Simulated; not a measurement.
# What InAs (model cell, started as layered BN type) distorts into

Aim: this structure of InAs (model cell, started as layered BN type) is to be tested for unstable modes, and one is followed downhill.

Method: DFT r2SCAN, scalar-relativistic, plane waves, PAW; PAW set soft_1.

The structure was built from a prototype and need not be the compound's stable phase.

### 1. Set-up

The structure is hexagonal, space group P6_3/mmc (No. 194). Conventional cell: a = 4.599 Å, b = 4.599 Å, c = 6.016 Å, α = 90.00°, β = 90.00°, γ = 120.00°. Nearest to In lie 5 As at 2.66 to 3.01 Å. Nearest to As lie 5 In at 2.66 to 3.01 Å. Farther neighbours are not listed.

### 2. The dispersion

The cell comes from relaxations at this level that are not shown. The mesh has a single point along some directions, so zone-edge points there are not solved. Linear response on a 2×2×1 q mesh gives force constants as far as a supercell of that size would.

input.yaml reads:

```yaml
crystal:
  lattice:
    - [4.5991165228, 0.0, 0.0]
    - [-2.2995582614, 3.9829517437, 0.0]
    - [0.0, 0.0, 6.0160170848]
  atoms:
    - { symbol: In, position: [0.3333333333, 0.6666666667, 0.25] }
    - { symbol: In, position: [0.6666666667, 0.3333333333, 0.75] }
    - { symbol: As, position: [0.6666666667, 0.3333333333, 0.25] }
    - { symbol: As, position: [0.3333333333, 0.6666666667, 0.75] }
kpoints:
  mp_grid: { grid: [12, 12, 6] }
hamiltonian:
  xc: r2scan
  pseudopotentials: { kind: paw, paw: { folder: soft_1 } }
scf:
  occupations: { method: methfessel_paxton, width: 0.2 }
output:
  eigenvalues: true
phonons:
  method: dfpt
  qmesh: [2, 2, 1]
  temperatures: { t_max: 1000, t_step: 50 }
  qpath:
    path:
      - [[0.0, 0.0, 0.0], [0.5, 0.0, 0.0], [0.33333333, 0.33333333, 0.0], [0.0, 0.0, 0.0], [0.0, 0.0, 0.5], [0.5, 0.0, 0.5], [0.33333333, 0.33333333, 0.5], [0.0, 0.0, 0.5]]
      - [[0.5, 0.0, 0.5], [0.5, 0.0, 0.0]]
      - [[0.33333333, 0.33333333, 0.5], [0.33333333, 0.33333333, 0.0]]
    npoints: 10
```

Launch:

```console
> dft run input.yaml --threads 4 --pin off --max-ram 10240MiB --backend cpu --events-out ev --progress --plain --runs-dir out
```

Numbers of over 12 decimals in the logs are rounded to 6 here.

Output:

```text
Engine: dft, x86_64-unknown-linux-gnu
Pseudopotentials: kind: paw
Pseudopotential: In, paw, valence charge 13, recommended cutoff 500 eV (meta_gga), soft_1/In.paw
Pseudopotential: As, paw, valence charge 15, recommended cutoff 500 eV (meta_gga), soft_1/As.paw
Functional definition: r2SCAN
  parameter k0 = 0.174
  parameter k1 = 0.065
  parameter a1 = 4.9479
  exchange = r2scan_x(k0 = k0, k1 = k1, a1 = a1)
  correlation = r2scan_c
Crystal: 4 atoms, lattice volume = 110.202 Å³
Basis set: ecut = 500 eV, 2787 PW (Γ), exchange–correlation on 180×180×240 points (125 copies of the dense FFT grid, shifted against one another)
Bands: 34, of which v1, the nominal top of the filled ones, is band 28 counted from 1 (27 counted from 0)
Symmetry: 24 space group operations
k-points: 242 of 864 (irreducible under 2 space group operations, time reversal used)
Non-local potential: In, projectors of the file, l = 0: 2, l = 1: 2, l = 2: 2, l = 3: 1
Non-local potential: As, projectors of the file, l = 0: 2, l = 1: 2, l = 2: 3, l = 3: 1
PAW form: soft (Blöchl's): semilocal exchange-correlation on the pseudo side does not see the compensation charge
PAW frozen core: In, regenerated for the run's functional (the file was generated under x = pbe(κ = 0.804, μ = 0.219515), c = pbe(β = 0.066725))
PAW frozen core: As, regenerated for the run's functional (the file was generated under x = pbe(κ = 0.804, μ = 0.219515), c = pbe(β = 0.066725))
PAW one-centre angular grid: In, 590 points (default); XC on 160 Gauss nodes
PAW one-centre angular grid: As, 590 points (default); XC on 160 Gauss nodes
Initial density: superposition of atomic densities (chi_scale 0.1, normalization cell, long waves kept (reshape's long-wave potential 0.00 eV rms))
Initial wavefunctions: pseudopotential atomic-orbital guess
Functional: x = r2scan, c = r2scan; τ floored in thin density (d = 2e-4 eV/Å³)
iter 1 solved again at ethr=1.57e-3 eV; its pass at ethr=3.10e-3 eV (dr2=8.81e-1 eV) is discarded
SCF iter   1: F=—  HF=-20953.424088 eV  |F-HF|=—  |Δ(HF+E_count)|=         —  Δρ=3.07e-2  dr2=8.84e-1  dr2_τ=1.59e-2  ethr=1.57e-3  ⟨swp⟩=1.0  Hψ=44417  notcnv=0
preconditioner: auto → LDOS  [metal: Δε(μ)=0.045 eV  Ē_g=14.529 eV  σ=0.200 eV  W_gap=0.19  n_scr=22 (ndim 8)  ℏωp=21.2 eV  f_vac=0.058  D(μ)=1.71/eV (n_scr^D=8)  β→1.0]
SCF iter   2: F=—  HF=-20953.415826 eV  |F-HF|=—  |Δ(HF+E_count)|=   8.26e-3  S|Δr|=    0.00e0  Δρ=4.91e-3  dr2=1.39e-2  dr2_τ=1.18e-3  ethr=1.57e-3  ⟨swp⟩=2.4  Hψ=11710  notcnv=0
SCF iter   3: F=—  HF=-20953.422696 eV  |F-HF|=—  |Δ(HF+E_count)|=   6.87e-3  S|Δr|=    0.00e0  Δρ=2.30e-3  dr2=4.81e-3  dr2_τ=5.92e-5  ethr=2.47e-5  ⟨swp⟩=2.0  Hψ=15062  notcnv=0
SCF iter   4: F=—  HF=-20953.419524 eV  |F-HF|=—  |Δ(HF+E_count)|=   3.17e-3  S|Δr|=    0.00e0  Δρ=7.53e-4  dr2=4.77e-4  dr2_τ=4.91e-6  ethr=8.58e-6  ⟨swp⟩=2.0  Hψ=15012  notcnv=0
SCF iter   5: F=—  HF=-20953.419419 eV  |F-HF|=—  |Δ(HF+E_count)|=   1.05e-4  S|Δr|=    0.00e0  Δρ=1.53e-4  dr2=4.12e-5  dr2_τ=4.24e-7  ethr=8.51e-7  ⟨swp⟩=2.0  Hψ=12566  notcnv=0
SCF iter   6: F=—  HF=-20953.419389 eV  |F-HF|=—  |Δ(HF+E_count)|=   2.99e-5  S|Δr|=    0.00e0  Δρ=4.87e-5  dr2=2.97e-6  dr2_τ=2.90e-8  ethr=7.36e-8  ⟨swp⟩=2.0  Hψ=15016  notcnv=0
SCF iter   7: F=—  HF=-20953.419389 eV  |F-HF|=—  |Δ(HF+E_count)|=   3.24e-7  S|Δr|=    0.00e0  Δρ=6.71e-6  dr2=4.03e-8  dr2_τ=9.35e-10  ethr=5.31e-9  ⟨swp⟩=2.0  Hψ=15035  notcnv=0
SCF iter   8: F=—  HF=-20953.419389 eV  |F-HF|=—  |Δ(HF+E_count)|=   4.69e-8  S|Δr|=    0.00e0  Δρ=1.15e-6  dr2=7.60e-10  dr2_τ=4.32e-11  ethr=7.19e-11  ⟨swp⟩=2.0  Hψ=15059  notcnv=0
SCF iter   9: F=—  HF=-20953.419389 eV  |F-HF|=—  |Δ(HF+E_count)|=   2.39e-9  S|Δr|=    0.00e0  Δρ=1.38e-7  dr2=1.19e-11  dr2_τ=5.56e-13  ethr=1.36e-12  ⟨swp⟩=2.0  Hψ=15075  notcnv=0
SCF iter  10: F=-20953.419389 eV  HF=-20953.419389 eV  |F-HF|=7.28e-12  |Δ(HF+E_count)|=  2.91e-11  S|Δr|=    0.00e0  Δρ=1.63e-8  dr2=1.29e-13  dr2_τ=6.27e-15  ethr=1.00e-12  ⟨swp⟩=5.9  Hψ=31617  notcnv=0
the search or the solves at the SCF's close seem to have found levels that the self-consistency loop had missed (the run counts 4). By its estimate they hold under 1e-12 electrons; where the run keeps them, the occupations were computed again with them
SCF 1 converged in 10 iterations: F = -20953.419389 eV  dr2 = 1.29e-13
  greatest PAW one-centre occupation: 0.999 electrons in one spin orbital (limit 2), on the As atom at site 3 (counted from 0), in its partial waves of l = 2
phonons: the bands overlap, so this run is a metal and interpolates without the dipole-dipole term. If the crystal is really an insulator or semiconductor, its LO-TO splitting is missing
DFPT response loops at Γ: preconditioner auto → Kerker (q_TF=auto, 2.437 Å⁻¹) (partly filled bands, converged f_vac=0.117); β = 1.00, the filter's whole step (`scf.mixing.beta` (0.50) is not read by the response loops under this deck's `scf.mixing.preconditioner`; to damp them name `kerker` or `kerker_dos`, under which they read `scf.mixing.beta`, and type it under 1.00, their step now; both keys bind the ground state too); Broyden in place of MSR1
NSCF: frozen V_eff on 76 k-points
NSCF: frozen V_eff on 344 k-points
DFPT response loops at q = (0, -0.5, 0) (fractional): mixed as the last ones told, above
SCF converged after 10 iterations
Stability not checked: this state was not tested for a lower state beside it, because cold or Methfessel-Paxton smearing, or corrected tetrahedra, fill the levels in a way that the test cannot read (fill_not_monotonic; see scf.lower_state_search)
Free energy (F): -20953.419389 eV
Harris-Foulkes:  -20953.419389 eV  (|F-HF|=7.28e-12)
Internal energy: -20953.419601 eV  (E = F + TS)
E sigma→0 (E₀):  -20953.419442 eV
Entropy (-TS):   0.000212 eV (0.053 meV/atom)
Fermi energy:    7.709631 eV
--- Per-component energies (eV) ---
  E_band       = -664.194323
  E_kinetic    = 630.575205
  E_local      = -6912.667845  (includes V_loc(G=0)·N_el)
  E_nonlocal   = -131.116496
  E_hartree    = 3447.220082
  E_xc         = -394.331552
  E_vxc        = -344.270276  (∫ρ·V_xc dr)
  E_paw        = -12521.090303  (= ΣΔE_a)
  E_vpaw       = -822.261695  (= ΣTr[D̂ρ^β])
  E_aug_tail   = -0.000150  (compensation charges beyond the density's cutoff)
  E_vtau       = 21.106777  (kinetic-family band-sum trace: ∫τ·v_τ [+ j·A + Jᵃ·Aᵃ] dr)
  E_ewald      = -5071.024854
  E_core_change = -0.983689  (= ΣΔE_core)
  E_smearing   = 0.000212  (= −TS)
  E_closure    = 0.000000  (closes the sum)
  Σ components = -20953.419389   (vs F -20953.419389, Δ=0.00e0)
--- Band table (eV; the first three rows and the last of 242) ---
  k-point 0: bands = [... 24 lower, 5.6414, 5.6414, 7.2017, 7.2017, 7.5507, 7.9494, 10.9659, 10.9659, ... 2 higher]
  k-point 1: bands = [... 24 lower, 5.7329, 5.8511, 6.5148, 7.0864, 7.0864, 9.1046, 10.9775, 10.9775, ... 2 higher]
  k-point 2: bands = [... 24 lower, 5.9920, 5.9920, 6.7749, 6.7749, 6.8182, 9.7339, 11.1160, 11.1160, ... 2 higher]
  k-point 241: bands = [... 24 lower, 4.5494, 4.5494, 7.6123, 7.6123, 10.6910, 10.6910, 11.3785, 11.3785, ... 2 higher]
--- Phonons (Γ-DFPT): 4 representative perturbations + reference, on 242 of 864 k-points (Σ response iterations 34) ---
  k mesh reduced under 2 symmetry operations, with k and −k counted as one. Each operation leaves every solved perturbation unchanged. A smaller set is not considered because the functional reads the kinetic-energy density
  ASR residual: 1.666e-4 → 0.000e0 eV/Å²; symmetrization residual: 1.204e-4 eV/Å²
  ASR residual per site (eV/Å²): 3.67e-5 3.67e-5 1.67e-4 1.67e-4
  Γ frequencies (cm⁻¹): -120.92 0.00 0.00 0.00 8.77 49.80 49.80 53.93 211.68 211.68 212.67 212.67
--- Phonons (arbitrary-q DFPT): 2 irreducible q on the 2×2×1 mesh ---
  q = [0.0000, 0.0000, 0.0000] (star 1, of the zone-centre solve; hermiticity 3.09e-5, symmetrization 7.82e-10): -120.92 -0.00 -0.00 0.00 8.77 49.80 49.80 53.93 211.68 211.68 212.67 212.67
  q = [0.0000, -0.5000, 0.0000] (star 3, 6 solved perturbations on 172 of 864 k-point pairs; hermiticity 2.69e-5, symmetrization 4.98e-13): -94.95 -58.71 28.09 56.70 59.63 60.02 134.28 139.93 181.58 191.54 199.46 209.39
  sum rule: each row above includes the acoustic sum rule's correction from the zone centre's row sums; it moved no ω² by more than (0.78 cm⁻¹)²
  mesh force constants: q→R imaginary residual 1.62e-17; ASR residual 1.666e-4 → 0.000e0 eV/Å²; symmetrization residual 1.155e-14 eV/Å²
  interpolated dispersion: 93 rows × 12 modes
  density of states and harmonic sums: on the 16×16×10 q-mesh, interpolated from the force constants of a 2×2×1 supercell (no non-analytic term)
  largest difference from the sums on the solved wave vectors: F 1.23e-1 eV, S 1.66e-4 and C_V 4.56e-5 eV/K
  zero-point energy: 0.074758 eV/cell   skipped modes (ω ≤ 0): 361, of them read as no rigid motion or as one in doubt: 358 (1.997e0 modes/cell left out, lowest -120.92 cm⁻¹)   left out of the sums: 1.67e-1 of the cell's modes: C_V's classical limit lies that fraction below 3 k_B per atom; for a crystal, a wire or a layer, F and S can be off by more, and a phonons.interpolated_qmesh denser along its periods is the remedy for the sampling
```

Elapsed: 14 min, on 4 threads of Intel Xeon Platinum 8375C at 2.90GHz (Ice Lake), shared host; peak memory 5.1 GiB; 54 min of CPU time.

The column dr2 measures how far the density is from self-consistency, as an energy; F and HF (Harris–Foulkes) agree once it is small.

Numbers from this step:

| Item | Value |
| --- | --- |
| volume per atom | 27.55 Å³ |
| gap on the k-mesh | 0 eV |
| sum-rule residual before enforcement | 1.67e-4 eV/Å² |
| point group | 6/mmm |
| highest optical mode at the zone centre (no LO-TO term) | 212.7 cm⁻¹ |
| lowest optical zone-centre mode | -120.9 cm⁻¹ |
| lowest mode on the q mesh (acoustic modes at Γ apart) | -120.9 cm⁻¹ |
| highest frequency at a solved wavevector (no LO-TO term at Γ) | 212.7 cm⁻¹ |

Frequencies (cm⁻¹) solved at each irreducible wavevector; negative means imaginary. Frequencies by wavevector, by row:

| q in reciprocal lattice units | star | mode 1 | mode 2 | mode 3 | mode 4 | mode 10 | mode 11 | mode 12 |
| --- | --- | --- | --- | --- | --- | --- | --- | --- |
| 0 0 0 | 1 | -120.9 | 0 | 0 | 0 | 211.7 | 212.7 | 212.7 |
| 0 -0.5 0 | 3 | -95 | -58.7 | 28.1 | 56.7 | 191.5 | 199.5 | 209.4 |

Symmetry leaves 2 wavevectors to solve. The lowest mode among them, the acoustic zeros apart, lies at Γ and is imaginary, 120.9i cm⁻¹, so the energy falls along it.

### 3. The mode frozen in, largest atomic shift 0 Å

The mode followed lies at Γ with frequency 120.9i cm⁻¹, the softest among the wavevectors solved. At small amplitude the distorted cell has space group no. 186 by a symmetry search on the positions. The undistorted cell that holds it gives the zero of energy on the same k mesh.

input.yaml, the sections that differ from step 2:

```yaml
output:
  forces: true
  stress: true
  eigenvalues: true
# crystal, kpoints, hamiltonian, scf: as in step 2
# phonons: removed
```

Output:

```text
[...]
Crystal: 4 atoms, lattice volume = 110.202 Å³
Basis set: ecut = 500 eV, 2787 PW (Γ), exchange–correlation on 144×144×180 points (64 copies of the dense FFT grid, shifted against one another)
Bands: 34, of which v1, the nominal top of the filled ones, is band 28 counted from 1 (27 counted from 0)
Symmetry: 24 space group operations
[...]
k-points: 76 of 864
[...]
k-point 0: bands = [... 24 lower, 5.6413, 5.6413, 7.2017, 7.2017, 7.5507, 7.9493, 10.9659, 10.9659, ... 2 higher]
  k-point 1: bands = [... 24 lower, 5.7328, 5.8511, 6.5147, 7.0863, 7.0863, 9.1045, 10.9775, 10.9775, ... 2 higher]
  k-point 2: bands = [... 24 lower, 5.9919, 5.9919, 6.7748, 6.7748, 6.8182, 9.7339, 11.1160, 11.1160, ... 2 higher]
  k-point 75: bands = [... 24 lower, 4.1954, 4.1954, 7.8485, 7.8485, 10.6699, 10.6699, 12.1148, 12.1148, ... 2 higher]
[key lines of the parts left out:]
SCF converged after 7 iterations
Free energy (F): -20953.419388 eV
Fermi energy:    7.709564 eV
P = ⅓ Tr σ = -0.0028 GPa (-0.028 kbar)
```

Wall time 6 s (4 threads); peak memory 1 GiB.

This step gave:

| Item | Value |
| --- | --- |
| pressure | -0.002778 GPa |
| energy from the undistorted cell | 0 meV/atom |

The run ends at a pressure of 0.00 GPa.

### 4. The mode frozen in, largest atomic shift 0.22 Å

The atoms are moved along the unstable eigenvector, the largest shift by 0.22 Å, with the cell fixed.

input.yaml, the sections that differ from step 3:

```yaml
crystal:
  lattice:
    - [4.5991165228, 0.0, 0.0]
    - [-2.2995582614, 3.9829517437, 0.0]
    - [0.0, 0.0, 6.0160170848]
  atoms:
    - { symbol: In, position: [0.3333333333, 0.6666666667, 0.2261377904] }
    - { symbol: In, position: [0.6666666667, 0.3333333333, 0.7261377904] }
    - { symbol: As, position: [0.6666666667, 0.3333333333, 0.2865690451] }
    - { symbol: As, position: [0.3333333333, 0.6666666667, 0.7865690451] }
# kpoints, hamiltonian, scf, output: as in step 3
```

Output:

```text
[...]
Crystal: 4 atoms, lattice volume = 110.202 Å³
Basis set: ecut = 500 eV, 2787 PW (Γ), exchange–correlation on 144×144×180 points (64 copies of the dense FFT grid, shifted against one another)
Bands: 34, of which v1, the nominal top of the filled ones, is band 28 counted from 1 (27 counted from 0)
Symmetry: 12 space group operations
[...]
k-point 0: bands = [... 24 lower, 5.6250, 6.0715, 7.2983, 7.2983, 7.5379, 7.8645, 10.9270, 10.9270, ... 2 higher]
  k-point 1: bands = [... 24 lower, 5.7205, 6.3380, 6.4659, 7.1695, 7.1695, 9.0024, 10.9493, 10.9493, ... 2 higher]
  k-point 2: bands = [... 24 lower, 5.9921, 5.9921, 6.8273, 6.8273, 7.1628, 9.6033, 11.1131, 11.1131, ... 2 higher]
  k-point 75: bands = [... 24 lower, 4.2685, 4.2685, 7.4605, 7.4605, 11.1341, 11.1341, 11.9396, 11.9396, ... 2 higher]
[key lines of the parts left out:]
SCF converged after 7 iterations
Free energy (F): -20953.609079 eV
Fermi energy:    7.547387 eV
P = ⅓ Tr σ = 1.1645 GPa (11.645 kbar)
```

It took 9.7 s on 4 threads; peak memory 0.97 GiB; 38 s of CPU time.

Numbers from this step:

```yaml
pressure: 1.165 GPa
energy_from_the_undistorted_cell: -47.47 meV/atom
```

The energy, extrapolated to zero smearing, is -47.47 meV/atom against the undistorted cell.

The run ends at a pressure of 1.16 GPa, with forces up to 0.18 eV/Å.

### 5. Energy along the mode, all amplitudes (two of the runs are shown above)

An imaginary frequency means negative curvature, so the energy should fall and then rise again as anharmonic terms take over.

Numbers from this step:

```
depth at the lowest point sampled  : 47.47 meV/atom
largest atomic shift at that point : 0.22 Å
```

The energy from the parent by largest atomic shift:

| largest atomic shift (Å) | energy from the parent (meV/atom) |
| --- | --- |
| 0.000 | 0 |
| 0.040 | -2.63 |
| 0.080 | -10.0 |
| 0.140 | -26.8 |
| 0.220 | -47.5 |
| 0.320 | -23.6 |
| 0.450 | 235 |

Displacement at unit largest shift by atom:

| atom | x (Å) | y (Å) | z (Å) | size |
| --- | --- | --- | --- | --- |
| In1 | 0.00 | 0.00 | -0.65 | 0.65 |
| In2 | 0.00 | 0.00 | -0.65 | 0.65 |
| As3 | 0.00 | 0.00 | 1.00 | 1.00 |
| As4 | 0.00 | 0.00 | 1.00 | 1.00 |

The lowest of the steps tried is at 0.22 Å, 47.5 meV/atom below the parent; the bottom of the well need not coincide with a step.

(Continued in part 2 of 2.)

[Logs are printed without paths, hosts, clocks, repeated set-up lines and the standing remarks that a program may print on its own settings, such as how far it seeks lower states.]

[Hosts, paths, dates, database ids (printed as entryN), source tags and the programs' standing remarks are cut or masked in the printed files.]
